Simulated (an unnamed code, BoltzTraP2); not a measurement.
## Band extrema and thermoelectric coefficients of MgHgSe2 (invented, CuAu-ordered zincblende type)

How do electrons and holes move in MgHgSe2 (invented, CuAu-ordered zincblende type)? Find the band edges, their curvature and the transport coefficients against doping.

Calculated with the unnamed code; DFT PBE, scalar-relativistic, plane waves, PAW.

This is a report of a sequence of runs, with most program output left out.

## Step 1: The starting structure

Symmetry: P-4m2, No. 115, tetragonal system. The conventional cell has a = 4.172 Å, b = 4.172 Å, c = 5.901 Å, α = 90.00°, β = 90.00°, γ = 90.00°. Nearest to Mg lie 4 Se at 2.56 Å. Hg has 4 Se at 2.56 Å nearest. Se has 2 Mg at 2.56 Å and 2 Hg at 2.56 Å nearest. Farther neighbours and most contacts between anions are not listed.

Coordinates:

```cif
data_structure
_symmetry_space_group_name_H-M 'P 1'
_symmetry_Int_Tables_number 1
_cell_length_a 4.1723
_cell_length_b 4.1723
_cell_length_c 5.9005
_cell_angle_alpha 90.000
_cell_angle_beta 90.000
_cell_angle_gamma 90.000
_cell_volume 102.72
loop_
_atom_site_label
_atom_site_type_symbol
_atom_site_fract_x
_atom_site_fract_y
_atom_site_fract_z
_atom_site_occupancy
Mg1 Mg 0.00000 0.00000 0.00000 1
Hg2 Hg 0.50000 0.50000 0.50000 1
Se3 Se 0.00000 0.50000 0.25000 1
Se4 Se 0.50000 0.00000 0.75000 1
```

## Step 2: A first look on a coarse mesh

A coarse mesh with broad smearing shows cheaply whether there is a gap and how far the cell is from rest. The later settings follow from it.

File input.yaml:

```yaml
crystal:
  lattice:
    - [4.1723, 0.0, 0.0]
    - [0.0, 4.1723, 0.0]
    - [0.0, 0.0, 5.90052]
  atoms:
    - { symbol: Mg, position: [0.0, 0.0, 0.0] }
    - { symbol: Hg, position: [0.5, 0.5, 0.5] }
    - { symbol: Se, position: [0.0, 0.5, 0.25] }
    - { symbol: Se, position: [0.5, 0.0, 0.75] }
kpoints:
  mp_grid: { grid: [4, 4, 4] }
hamiltonian:
  xc: pbe
scf:
  occupations: { method: gaussian, width: 0.1 }
output:
  forces: true
  stress: true
  eigenvalues: true
```

Run with:

```bash
dft run input.yaml --threads 2 --pin off --max-ram 5120MiB --backend cpu --events-out ev --progress --plain --runs-dir out
```

Elapsed: 2.2 s, on 2 threads of Arm Neoverse V2, shared host; peak memory 0.35 GiB; 4.3 s of CPU time.

A gap read on the k-mesh alone can miss the band edges.

This step gave:

```
free energy                         : -26677.9446 eV
pressure                            : 7.035 GPa
energy per atom                     : -6669.4862 eV
volume per atom                     : 25.68 Å³
VBM k                               : 0, 0, 0
CBM k                               : 0, 0, 0
gap on the ground-state mesh        : 0.7805 eV
direct gap on the ground-state mesh : 0.7805 eV
```

Force by atom:

| atom | x (eV/Å) | y (eV/Å) | z (eV/Å) | size |
| --- | --- | --- | --- | --- |
| Mg1 | 0.00 | 0.00 | 0.00 | 0.00 |
| Hg2 | 0.00 | 0.00 | 0.00 | 0.00 |
| Se3 | 0.00 | 0.00 | -1.03 | 1.03 |
| Se4 | 0.00 | 0.00 | 1.03 | 1.03 |

The cell starts compressed (7.0 GPa), and the mesh shows a gap of 0.78 eV.

## Step 3: Rough relaxation

The start is far from rest, so a rough relaxation on the coarse mesh comes first.

Changes to input.yaml since step 2:

```diff
@@ -11,3 +11,3 @@
 kpoints:
-  mp_grid: { grid: [4, 4, 4] }
+  mp_grid: { grid: [6, 6, 4] }
 hamiltonian:
@@ -20 +20,6 @@
   eigenvalues: true
+relax:
+  adjacent_minimum: "off"
+  f_tol: 0.05
+  max_steps: 80
+  cell: { stress_tol: 0.5 }
```

It took 20 s on 2 threads; peak memory 0.42 GiB.

The steps of the relaxation:

```
step  energy less that of the first step (eV)  largest force component (eV/Å)  pressure (GPa)  volume (Å³)
   1                                   0.0000                          1.0056            6.97       102.72
   2                                  -0.2875                          0.3675           -0.77       116.92
   3                                  -0.3114                          0.0295           -0.39       115.89
  4*                                  -0.3125                          0.0296           -0.39       115.89
```

Relaxation steps marked * repeat the geometry before them on a plane-wave basis chosen anew for their cell, so energy and pressure can jump there.

Forces are held to the 8 operations that the run works with; a distortion that breaks them can't arise in this run.

```
conventional cell, symmetrised  before  after   change
                         a (Å)   4.172  4.365   +4.6 %
                         b (Å)   4.172  4.365   +4.6 %
                         c (Å)   5.901  6.082   +3.1 %
              volume (Å³/atom)   25.68  28.97  +12.8 %
```

The atoms that moved most (Å, as changes of fractional coordinates times the final cell):

```
atom     dx     dy      dz  length
 Se3  0.000  0.000  -0.094   0.094
 Se4  0.000  0.000   0.094   0.094
```

The relaxed structure:

```xyz
4
Lattice="4.3653 0.0000 0.0000 0.0000 4.3653 0.0000 0.0000 0.0000 6.0817" Properties=species:S:1:pos:R:3 pbc="T T T"
Mg    0.0000    0.0000    0.0000
Hg    2.1826    2.1826    3.0409
Se    0.0000    2.1826    1.4269
Se    2.1826    0.0000    4.6548
```

This step gave:

- free energy: -26678.2908 eV
- pressure: -0.3937 GPa
- energy per atom: -6669.5727 eV
- volume per atom: 28.97 Å³
- gap on the ground-state mesh: 0.5397 eV
- direct gap on the ground-state mesh: 0.5397 eV

The relaxation ends with a largest force component of 0.030 eV/Å and a pressure of -0.39 GPa.

## Step 4: Relaxing the structure

Gaps and masses hang on the geometry, which is therefore relaxed at this level first.

File input.yaml:

```yaml
crystal:
  lattice:
    - [4.3652640194, 0.0, 0.0]
    - [0.0, 4.3652640194, 0.0]
    - [0.0, 0.0, 6.0817157149]
  atoms:
    - { symbol: Mg, position: [0.0, 0.0, 0.0] }
    - { symbol: Hg, position: [0.5, 0.5, 0.5] }
    - { symbol: Se, position: [0.0, 0.5, 0.2346185145] }
    - { symbol: Se, position: [0.5, 0.0, 0.7653814855] }
kpoints:
  mp_grid: { grid: [8, 8, 6] }
hamiltonian:
  xc: pbe
scf:
  occupations: { method: gaussian, width: 0.02 }
output:
  forces: true
  stress: true
  eigenvalues: true
  write_density: true
  write_potential: true
  elf: true
  volumetric_format: npy
relax:
  adjacent_minimum: "off"
  f_tol: 0.005
  max_steps: 80
  cell: { stress_tol: 0.05 }
```

The job ended after 53 s (2 threads; peak memory 0.5 GiB).

Relaxation path:

```
step  energy less that of the first step (eV)  largest force component (eV/Å)  pressure (GPa)  volume (Å³)
   1                                   0.0000                          0.0316           -0.39       115.89
   2                                  -0.0010                          0.0538            0.16       114.47
   3                                  -0.0016                          0.0086            0.02       114.78
   4                                  -0.0016                          0.0001            0.00       114.84
  5*                                  -0.0015                          0.0001            0.00       114.84
```

Relaxation steps marked * repeat the geometry before them on a plane-wave basis chosen anew for their cell, so energy and pressure can jump there.

Forces are held to the 8 operations that the run works with; a distortion that breaks them can't arise in this run.

```csv
"conventional cell, symmetrised",before,after,change
a (Å),4.365,4.356,-0.2 %
b (Å),4.365,4.356,-0.2 %
c (Å),6.082,6.053,-0.5 %
volume (Å³/atom),28.97,28.71,-0.9 %
```

Final coordinates:

```xyz
4
Lattice="4.3557 0.0000 0.0000 0.0000 4.3557 0.0000 0.0000 0.0000 6.0530" Properties=species:S:1:pos:R:3 pbc="T T T"
Mg    0.0000    0.0000    0.0000
Hg    2.1779    2.1779    3.0265
Se    0.0000    2.1779    1.4234
Se    2.1779    0.0000    4.6296
```

Numbers from this step:

| Property | Result |
| --- | --- |
| free energy | -26678.2954 eV |
| pressure | -0.001010 GPa |
| energy per atom | -6669.5738 eV |
| volume per atom | 28.71 Å³ |
| gap on the ground-state mesh | 0.5622 eV |
| direct gap on the ground-state mesh | 0.5622 eV |

Electrostatic potential energy in the ac plane at fractional y = 0.000, with atoms of Mg and Se within 0.2 Å of it. With pseudopotentials it is smooth inside the atoms' cores, unlike the true potential.

Ten even steps from '0' (-43 eV) to '9' (11 eV), each cell a mean:
```
00589988898730
24788766688863
77887566568887
89986677757998
99986678757999
99997567658999
99998655679999
99999887899999
99999999999999
99999999999999
99999999999999
99999999999999
99999999999999
99999999999999
99999999999999
88899999999988
56789999999875
01689999998741
00489999998720
```
Columns run along a (4.4 Å; values clipped at the 3rd and 97th percentile), rows up along c (6.1 Å). Atoms in or near the plane, at fractional coordinates: Mg at (0.00, 0.00), Se at (0.50, 0.76).

ELF in the ac plane at fractional y = 0.000, with atoms of Mg and Se within 0.2 Å of it. It is the smooth field of the valence electrons, not physical close to the nuclei.

Ten even steps from '0' (0.01) to '9' (0.87), each cell a mean:
```
34128988996134
32169999999313
00499987899820
02799842599951
13799731489862
02688865788741
01468888887620
00246788876310
00013566542100
00001222210000
00000000000000
00000000000000
00000000000000
00000000000000
00000000000000
00000000000000
21000011100002
44101333321024
24204677762043
```
Columns run along a (4.4 Å), rows up along c (6.1 Å). Atoms in or near the plane, at fractional coordinates: Mg at (0.00, 0.00), Se at (0.50, 0.76).

Valence density in the ac plane at fractional y = 0.000, with atoms of Mg and Se within 0.2 Å of it. It is the smooth field of the valence electrons, not physical close to the nuclei.

Ten steps, logarithmic in the rise over the least value, from '0' (0 e/Å³) to '9' (34 e/Å³), each cell a mean:
```
86201111110147
53111222211114
00012356421100
00012589742100
00012589842100
00012467531000
00001233311000
00000111110000
00000000000000
00000000000000
00000000000000
00000000000000
00000000000000
00000000000000
00000000000000
00000000000000
21000000000002
75100000000036
97200000000058
```
Columns run along a (4.4 Å), rows up along c (6.1 Å). Atoms in or near the plane, at fractional coordinates: Mg at (0.00, 0.00), Se at (0.50, 0.76).

## Step 5: Tighter thresholds

The runs that follow take small differences, which need a base closer to rest than an ordinary relaxation gives.

File input.yaml:

```yaml
crystal:
  lattice:
    - [4.3557356819, 0.0, 0.0]
    - [0.0, 4.3557356819, 0.0]
    - [0.0, 0.0, 6.0530129344]
  atoms:
    - { symbol: Mg, position: [0.0, 0.0, 0.0] }
    - { symbol: Hg, position: [0.5, 0.5, 0.5] }
    - { symbol: Se, position: [0.0, 0.5, 0.2351586758] }
    - { symbol: Se, position: [0.5, 0.0, 0.7648413242] }
kpoints:
  mp_grid: { grid: [8, 8, 6] }
hamiltonian:
  xc: pbe
scf:
  occupations: { method: fixed }
output:
  forces: true
  stress: true
  eigenvalues: true
relax:
  adjacent_minimum: "off"
  f_tol: 0.001
  max_steps: 60
  cell: { stress_tol: 0.01 }
```

Run time: 42 s. Hardware: 2 threads; peak memory 0.49 GiB.

Little changed from the start: no atom moved by 0.005 Å and no cell edge by 0.1 %.

This step gave:

```
pressure                            : -0.001298 GPa
gap on the ground-state mesh        : 0.5629 eV
direct gap on the ground-state mesh : 0.5629 eV
```

## Step 6: Band mesh and path

A mesh of 14×14×10 points at fixed density shows where the extrema lie and feeds the interpolation.

File input.yaml:

```yaml
crystal:
  lattice:
    - [4.3572550599, 0.0, 0.0]
    - [0.0, 4.3572550599, 0.0]
    - [0.0, 0.0, 6.0486067822]
  atoms:
    - { symbol: Mg, position: [0.0, 0.0, 0.0] }
    - { symbol: Hg, position: [0.5, 0.5, 0.5] }
    - { symbol: Se, position: [0.0, 0.5, 0.2351206941] }
    - { symbol: Se, position: [0.5, 0.0, 0.7648793059] }
kpoints:
  mp_grid: { grid: [8, 8, 6] }
  band_path:
    path:
      - [[0.0, 0.0, 0.0], [0.0, 0.5, 0.0], [0.5, 0.5, 0.0], [0.0, 0.0, 0.0], [0.0, 0.0, 0.5], [0.0, 0.5, 0.5], [0.5, 0.5, 0.5], [0.0, 0.0, 0.5]]
      - [[0.0, 0.5, 0.0], [0.0, 0.5, 0.5]]
      - [[0.5, 0.5, 0.0], [0.5, 0.5, 0.5]]
    npoints: 8
hamiltonian:
  xc: pbe
scf:
  occupations: { method: gaussian, width: 0.01 }
  n_extra_bands: 10
output:
  eigenvalues: true
  boltztrap: { nscf_kmesh: [14, 14, 10] }
checkpoint:
  read: start.run
  write: ck
  compress: false
  write_wavefunctions: false
  write_every: 100000
```

Wall time 44 s (2 threads); peak memory 0.69 GiB.

The electronic bands at the labelled points (eV, zero at the Fermi level of the run; v1 is the highest filled band, c1 the lowest empty one):

```
    point     v4     v3     v2     v1    c1    c2    c3    c4
        Γ  -2.02  -0.46  -0.28  -0.28  0.28  3.21  3.58  5.96
  halfway  -1.94  -1.74  -0.94  -0.43  1.85  3.74  4.59  5.83
        X  -2.13  -2.00  -1.31  -0.75  2.72  4.33  5.24  5.65
  halfway  -1.99  -1.88  -1.80  -1.48  2.67  3.84  4.07  5.42
        M  -1.98  -1.81  -1.81  -1.72  2.13  3.01  3.01  4.83
  halfway  -2.22  -2.11  -1.21  -1.08  2.50  3.95  4.81  5.62
        Γ  -2.02  -0.46  -0.28  -0.28  0.28  3.21  3.58  5.96
  halfway  -1.86  -1.34  -0.52  -0.52  1.42  3.42  3.70  5.22
        Z  -1.61  -1.61  -0.84  -0.84  2.43  3.44  3.98  4.46
  halfway  -1.47  -1.24  -0.94  -0.75  1.98  3.62  5.25  5.79
        R  -1.31  -1.05  -0.73  -0.66  1.26  3.23  5.86  6.00
  halfway  -2.11  -2.11  -1.34  -1.21  2.74  4.56  5.05  5.42
        A  -2.55  -2.16  -2.16  -2.08  3.68  4.99  4.99  6.09
  halfway  -2.19  -2.05  -1.06  -0.74  2.56  4.53  5.47  5.58
        Z  -1.61  -1.61  -0.84  -0.84  2.43  3.44  3.98  4.46
jump to X  -2.13  -2.00  -1.31  -0.75  2.72  4.33  5.24  5.65
  halfway  -1.51  -1.42  -1.31  -0.70  2.02  3.74  5.46  6.04
        R  -1.31  -1.05  -0.73  -0.66  1.26  3.23  5.86  6.00
jump to M  -1.98  -1.81  -1.81  -1.72  2.13  3.01  3.01  4.83
  halfway  -2.15  -2.03  -1.99  -1.99  2.86  3.73  3.73  5.30
        A  -2.55  -2.16  -2.16  -2.08  3.68  4.99  4.99  6.09
```

On this path the gap is direct, 0.56 eV, with the valence top at Γ and the conduction bottom at Γ.

## Step 7: Curvature at the band edges

The curvature is taken from levels at small steps around each extremum, in 13 directions and at two step lengths.

input.yaml, the sections that differ from step 6:

```yaml
kpoints:
  mp_grid: { grid: [8, 8, 6] }
output:
  eigenvalues: true
  eigenstates:
    kpoints:
      - [0.0, 0.0, 0.0]
      - [0.005547829, 0.0, 0.0]
      - [0.0, 0.005547829, 0.0]
      - [0.0, 0.0, 0.007701325]
      - [0.003922908, 0.003922908, 0.0]
      - [0.003922908, -0.003922908, 0.0]
      - [0.003922908, 0.0, 0.005445659]
      - [0.003922908, 0.0, -0.005445659]
      [... 204 more points cut here ...]
# crystal, hamiltonian, scf, checkpoint: as in step 6
```

Elapsed: 41 s, on 2 threads; peak memory 0.69 GiB.

This step gave:

```yaml
gap: 0.5629 eV
least_direct_gap_at_the_extrema: 0.5629 eV
```

Principal masses from central differences at 0.008 and 0.03 1/Å; none where several bands meet, where no mass tensor could be fitted or where the gap at the point is too small for a parabola. Band extrema:

```
      band  point  k1    k2    k3  valleys in the zone  degeneracy  E - E_VBM (eV)  direct gap there (eV)  m1 (m_e)  m2 (m_e)  m3 (m_e)  DOS mass of one valley (m_e)  conductivity mass (m_e)  non-parabolicity (1/eV)
conduction      Γ   0     0     0                    1           1          0.5629                 0.5629    0.0667    0.0667    0.0959                        0.0753                   0.0743                      1.5
conduction      R   0  -0.5  -0.5                    2           1           1.539                  1.912     0.159     0.227     0.493                         0.261                    0.236                        -
   valence      Γ   0     0     0                    1           2               0                 0.5629         -         -         -                             -                        -                        -
   valence      R   0  -0.5  -0.5                    2           1         -0.3734                  1.912     0.963      3.94      4.05                          2.49                     1.95                        -
```

Cartesian directions of the cell. Directional masses, by row:

```
      band  point  branch from the edge  offset from the edge (eV)  m along 100 (m_e)  m along 010 (m_e)  m along 001 (m_e)  m along 110 (m_e)  m along 101 (m_e)  m along 011 (m_e)  m along 111 (m_e)
conduction      Γ                     1                          0             0.0668             0.0668              0.096             0.0667             0.0787             0.0787             0.0743
conduction      R                     1                          0              0.159              0.494              0.227               0.24              0.187              0.311              0.236
   valence      Γ                     1                          0               3.36               3.36              0.925              0.986               1.45               1.45              0.968
   valence      Γ                     2                          0             0.0665             0.0665              0.925             0.0698              0.125              0.125              0.101
   valence      R                     1                          0              0.976               3.82               4.31               1.57               1.52                4.1               1.93
   valence      R                     2                     0.0802               0.16               1.65              0.244              0.292              0.193              0.426              0.274
```

Band alignment, in eV, zero at the valence-band maximum:

```
              energy (eV)
conduction Γ         0.56
conduction R         1.54
   valence Γ         0.00
   valence Γ         0.00
   valence R        -0.37
   valence R        -0.45
```

The refined gap is 0.563 eV, within a few meV of the value on the ground-state mesh. Spin–orbit coupling is left out, and with these heavy atoms it can move the edges and change the masses.

(Continued in part 2 of 2.)

[Launcher and loader lines and one remark on files are left out of these logs.]

[Logs are printed without paths, hosts, clocks, repeated set-up lines and the standing remarks that a program may print on its own settings, such as how far it seeks lower states.]

[Hosts, paths, dates, database ids (printed as entryN), source tags and the programs' standing remarks are cut or masked in the printed files.]
